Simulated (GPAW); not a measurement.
# Near-edge structure at the N K edge of wurtzite (AlN)₁₋ₓ(InN)ₓ at x = 0, part 3 of 3

Aim: the N K edge in wurtzite (AlN)₁₋ₓ(InN)ₓ at x = 0, one member of a composition series.

GPAW 26.7.0; X-ray absorption from dipole matrix elements to empty bands, plane-wave PAW LDA.

So far. Step 5 (Spectrum with XCH, N atom 2): Main maxima below 23 eV (height): 2.3 eV (1.89), 4.8 eV (2.32), 7.0 eV (2.09), 10.9 eV (0.68) and 20.8 eV (1.14). A K edge sees empty p states on the absorber. Step 5 (Spectrum with XCH, N atom 2): The total-energy difference is 403.58 eV. One term is added: -7.76 eV, since the hole is spin-paired here and a spin-polarised one costs that much less in the free atom (computed apart). The photon energy is then 395.82 eV.

## 7. Spectrum with XCH, Al atom 1

The holes are 5.0 Å apart. The excited electron is kept in the cell, where it fills the lowest empty states and screens the hole. After the field has converged, empty bands are computed with the density fixed and the dipole matrix elements are summed.

The absorber has 3 N at 1.89 Å and 1 N at 1.90 Å (tetrahedral).

Input file xas.py:

```python
import numpy as np
from ase import Atoms
from ase.parallel import parprint, paropen
from gpaw import GPAW, PW, FermiDirac, Mixer, MixerDif, setup_paths
from gpaw.test import gen
setup_paths.insert(0, '.')
gen('Al', name='fch1s', xcname='LDA', corehole=(1, 0, 1), write_xml=True)
from gpaw.mpi import world
world.barrier()

atoms = Atoms('AlNAlNAlNAlNAlNAlNAlNAlN',
    cell=[[6.224, 0, 0],
     [0, 5.390142, 0],
     [0, 0, 4.982]],
    scaled_positions=[[0, 0.9999632, 0.0009048],
     [0, 0.3331413, 0.118979],
     [0, 0.3333323, 0.5008833],
     [0, 0.9999946, 0.6190664],
     [0.249999, 0.4999673, 0.0009026],
     [0.250012, 0.8331349, 0.1189792],
     [0.2499991, 0.8333282, 0.5008819],
     [0.2500119, 0.4999973, 0.6190686],
     [0.5, 0.9999691, 0.0009008],
     [0.5, 0.333138, 0.1189803],
     [0.5, 0.3333264, 0.5008793],
     [0.5, 0.9999981, 0.6190675],
     [0.750001, 0.4999673, 0.0009026],
     [0.749988, 0.8331349, 0.1189792],
     [0.7500009, 0.8333282, 0.5008819],
     [0.7499881, 0.4999973, 0.6190686]],
    pbc=True)
atoms.calc = calc = GPAW(legacy_gpaw=True, mode=PW(500, force_complex_dtype=True), xc='LDA', setups={0: 'fch1s'},
    kpts={'size': (3, 3, 3), 'gamma': True}, occupations=FermiDirac(0.04),
    charge=-1, mixer=Mixer(0.1, 5, 50), maxiter=150,
    convergence={'density': 0.0001, 'eigenstates': 1e-6}, txt='scf.txt')
energy = atoms.get_potential_energy() + calc.get_reference_energy()
ef = calc.get_fermi_level()
out = dict(energy=energy, fermi=ef, forces=atoms.get_forces().tolist())
parprint(f'all-electron energy {energy:.4f} eV, Fermi level {ef:.4f} eV')
ev = np.array([[calc.get_eigenvalues(k, s) for k in range(len(calc.get_ibz_k_points()))] for s in range(calc.get_number_of_spins())])
out['homo'], out['lumo'], out['counts'] = ev[ev < ef].max(), ev[ev > ef].min(), sorted(set((ev < ef).sum((0, 2)).tolist()))
out['filled'] = (ev[:, 0] < ef).sum(1).tolist()

from ase.units import Ha
from gpaw.xas import dipole_matrix_elements
nb = int(calc.get_number_of_electrons() / 2) + 87
top, nb = nb, nb + 8 + nb // 12
nscf = calc.fixed_density(kpts={'size': (4, 4, 4), 'gamma': True}, nbands=nb,
    convergence={'bands': top, 'eigenstates': 5e-3}, maxiter=60, txt='nscf.txt')
cell = atoms.cell.array
ops = [cell.T @ U.T @ np.linalg.inv(cell.T) for U in nscf.wfs.kd.symmetry.op_scc]
filled = [32]  # bands filled in the ground state, by spin
E = np.arange(-6, 30, 0.1)
fwhm = np.interp(E, [4, 25], [0.9, 3.5])
Y, X, zero, highest = 0, 0, 1e9, 1e9
for spin in range(nscf.get_number_of_spins()):
    wfs = nscf.wfs
    mine = wfs.bd.get_slice()  # this rank's bands
    A = dipole_matrix_elements(wfs.setups[0])
    eps = np.zeros((wfs.kd.nibzkpts, nb))
    d = np.zeros((3, A.shape[1], wfs.kd.nibzkpts, nb), complex)
    for kpt in wfs.kpt_u:
        if kpt.s == spin and 0 in kpt.P_ani:
            eps[kpt.k, mine] = kpt.eps_n * Ha
            d[:, :, kpt.k, mine] = (kpt.weight * wfs.nspins / 2) ** 0.5 * np.inner(A, kpt.P_ani[0])
    world.sum(eps)
    world.sum(d)
    T = np.einsum('amkn,bmkn->abkn', d, d.conj()).real
    T = sum(np.einsum('ai,ijkn,bj->abkn', R, T, R) for R in ops) / len(ops)
    empty = np.ones_like(eps, bool) & (np.arange(nb) >= filled[spin])
    zero, highest = min(zero, eps[empty].min()), min(highest, eps[:, top - 1].min())
    lines = [(eps, T, empty)] if spin == 0 else lines + [(eps, T, empty)]
for eps, T, empty in lines:
    f = np.einsum('aakn->akn', T).reshape(3, -1)
    x = eps.ravel() - zero
    w = np.interp(x, E, fwhm) / 2.35482
    g = np.exp(-0.5 * ((E[:, None] - x) / w) ** 2) / (w * (2 * np.pi) ** 0.5)
    Y = Y + (f * empty.ravel()) @ g.T
    X = X + (f * ~empty.ravel()) @ g.T
out.update(E=E.round(2).tolist(), xas=Y.tolist(), xes=X.tolist(), zero=zero, valid=highest - zero, nk=len(eps), nb=nb)
for i in range(0, len(E), 10):
    parprint(f'{E[i]:7.2f}', *(f'{v:10.3e}' for v in Y[:, i]))
import json
with paropen('out.json', 'w') as f:
    json.dump(out, f)
```

On the command line:

```sh
OMP_NUM_THREADS=1 mpirun -n 4 gpaw python xas.py
```

Numbers of over 12 decimals in the logs are rounded to 6 here.

What it wrote:

```text
Input parameters:
  charge: -1
  convergence: {density: 0.0001,
                eigenstates: 1e-06}
  kpts: {gamma: True,
         size: (3, 3, 3)}
  maxiter: 150
  mixer: {backend: pulay,
          beta: 0.1,
          method: separate,
          nmaxold: 5,
          weight: 50}
  mode: {ecut: 500.0,
         force_complex_dtype: True,
         name: pw}
  occupations: {fixmagmom: False,
[...]
*p    :     0.562239
*d    :     0.000000
--------------------------------

Diagonalizing with gridspacing h=0.050

state   all-electron     PAW
-------------------------------
3s:      -0.683483    -0.683641
3p:      -0.437761    -0.437937
*d:                   -0.137096
*f:                   -0.021062
-------------------------------
all-electron energy -62954.2605 eV, Fermi level 10.8395 eV
[...]
28.00  6.158e-06  6.095e-06  6.585e-06
  29.00  5.266e-06  5.382e-06  4.849e-06
[key lines of the parts left out:]
Converged after 15 iterations.
Dipole moment: (-0.000000, 4.637038, -7.308537) |e|*Ang
Free energy:   -132.943327
Fermi level: 10.83951
```

Elapsed: 79 s, on 4 MPI ranks of Arm Neoverse V2, shared host; peak memory 0.38 GiB.

The Al K spectrum, Al atom 1, excited-electron core hole (neutral cell) (energy from the bottom of the conduction band, which holds the excited electron; intensity scaled to a mean of 1 over the first 20 eV; polarised curves are means over the symmetry-equivalent atoms):

| E (eV) | isotropic | ε ⊥ c | ε ∥ c |
| --- | --- | --- | --- |
| -2.0 | 0.00 | 0.00 | 0.00 |
| -1.5 | 0.00 | 0.00 | 0.00 |
| -1.0 | 0.00 | 0.00 | 0.00 |
| -0.5 | 0.00 | 0.00 | 0.00 |
| 0.0 | 0.03 | 0.02 | 0.04 |
| 0.5 | 0.27 | 0.23 | 0.35 |
| 1.0 | 0.97 | 0.92 | 1.07 |
| 1.5 | 1.63 | 1.66 | 1.56 |
| 2.0 | 1.44 | 1.42 | 1.47 |
| 2.5 | 0.93 | 0.82 | 1.15 |
| 3.0 | 0.63 | 0.51 | 0.87 |
| 3.5 | 0.58 | 0.42 | 0.91 |
| 4.0 | 0.81 | 0.54 | 1.34 |
| 4.5 | 1.09 | 0.83 | 1.62 |
| 5.0 | 1.30 | 1.09 | 1.71 |
| 5.5 | 1.51 | 1.45 | 1.62 |
| 6.0 | 1.96 | 2.28 | 1.33 |
| 6.5 | 2.37 | 3.06 | 0.99 |
| 7.0 | 2.14 | 2.80 | 0.81 |
| 7.5 | 1.47 | 1.82 | 0.77 |
| 8.0 | 1.03 | 1.15 | 0.80 |
| 8.5 | 0.92 | 0.89 | 1.00 |
| 9.0 | 0.95 | 0.79 | 1.26 |
| 9.5 | 1.01 | 0.81 | 1.42 |
| 10.0 | 1.06 | 0.87 | 1.43 |
| 10.5 | 1.04 | 0.87 | 1.38 |
| 11.0 | 0.96 | 0.80 | 1.29 |
| 11.5 | 0.82 | 0.68 | 1.09 |
| 12.0 | 0.66 | 0.57 | 0.84 |
| 12.5 | 0.54 | 0.49 | 0.65 |
| 13.0 | 0.51 | 0.48 | 0.58 |
| 13.5 | 0.55 | 0.52 | 0.60 |
| 14.0 | 0.59 | 0.56 | 0.65 |
| 14.5 | 0.61 | 0.58 | 0.67 |
| 15.0 | 0.63 | 0.60 | 0.69 |
| 15.5 | 0.68 | 0.65 | 0.74 |
| 16.0 | 0.77 | 0.74 | 0.81 |
| 16.5 | 0.89 | 0.89 | 0.90 |
| 17.0 | 1.02 | 1.05 | 0.96 |
| 17.5 | 1.10 | 1.18 | 0.96 |
| 18.0 | 1.12 | 1.23 | 0.89 |
| 18.5 | 1.07 | 1.20 | 0.80 |
| 19.0 | 0.98 | 1.10 | 0.72 |
| 19.5 | 0.86 | 0.97 | 0.65 |
| 20.0 | 0.75 | 0.82 | 0.60 |
| 20.5 | 0.65 | 0.70 | 0.55 |
| 21.0 | 0.56 | 0.59 | 0.50 |
| 21.5 | 0.50 | 0.51 | 0.46 |
| 22.0 | 0.45 | 0.46 | 0.42 |
| 22.5 | 0.42 | 0.42 | 0.41 |
| 23.0 | 0.41 | 0.40 | 0.42 |
| 23.5 | 0.42 | 0.40 | 0.47 |

Main maxima below 22 eV (height): 1.6 eV (1.66), 6.6 eV (2.39), 10.1 eV (1.06) and 17.9 eV (1.12). 

The total-energy difference is 1566.45 eV. One term is added: -13.88 eV, since the hole is spin-paired here and a spin-polarised one costs that much less in the free atom (computed apart). The photon energy is then 1552.57 eV. The tabulated edge of the element is 1559 eV. The functional leaves an error in such absolute values: in the free atom LDA prices this hole 7.2 eV below PBE (computed apart), and PBE is itself good to a few eV.

## 8. What came out

```yaml
absorber_and_edge: N K, atom 2 of the ground-state input (counted from 1)
surroundings: 3 Al at 1.89 Å and 1 Al at 1.90 Å (tetrahedral)
highest_intensity_below_16_ev: 4.8 eV above the zero, height 2.32
photon_energy_of_the_zero_with_the_added_terms: 395.8 eV (raw 403.6 eV; LDA puts this hole about 4 eV below PBE, itself good to a few eV)
```

**Reading.** The N K edge of atom 2, with 3 Al at 1.89 Å and 1 Al at 1.90 Å (tetrahedral), has its highest intensity of the first 16 eV at 4.8 eV above the zero, near 401 eV in photon energy (LDA puts this hole about 4 eV below PBE, itself good to a few eV), 2.3 times the mean level of the first 20 eV (Gaussian full width 0.9 eV up to 4 eV, rising linearly to 3.5 eV at 25 eV). At the N K edge of atom 2 polarisation matters most near 4.5 eV, where the curves differ by 0.9 on this scale. The holes are only 5.0 Å apart, so the shape is probably not converged with cell size; no larger cell was run here. The mesh is coarse (0.32 Å⁻¹ between points), so small maxima may be mesh ripples.

[Banner, clock and machine lines of the logs are left out without a mark of their own.]

[Logs are printed without paths, hosts, clocks, repeated set-up lines and the standing remarks that a program may print on its own settings, such as how far it seeks lower states.]

[Hosts, paths, dates, database ids (printed as entryN), source tags and the programs' standing remarks are cut or masked in the printed files.]

[Lists of maxima count a maximum above −3 eV only where it reaches 4 % of the highest in the window and stands out from its surroundings by 2 % of it (1.5 % where it reaches 55 %); shoulders and weaker maxima are passed over, and of the rest the first, up to two pre-edge ones and the few strongest are named.]
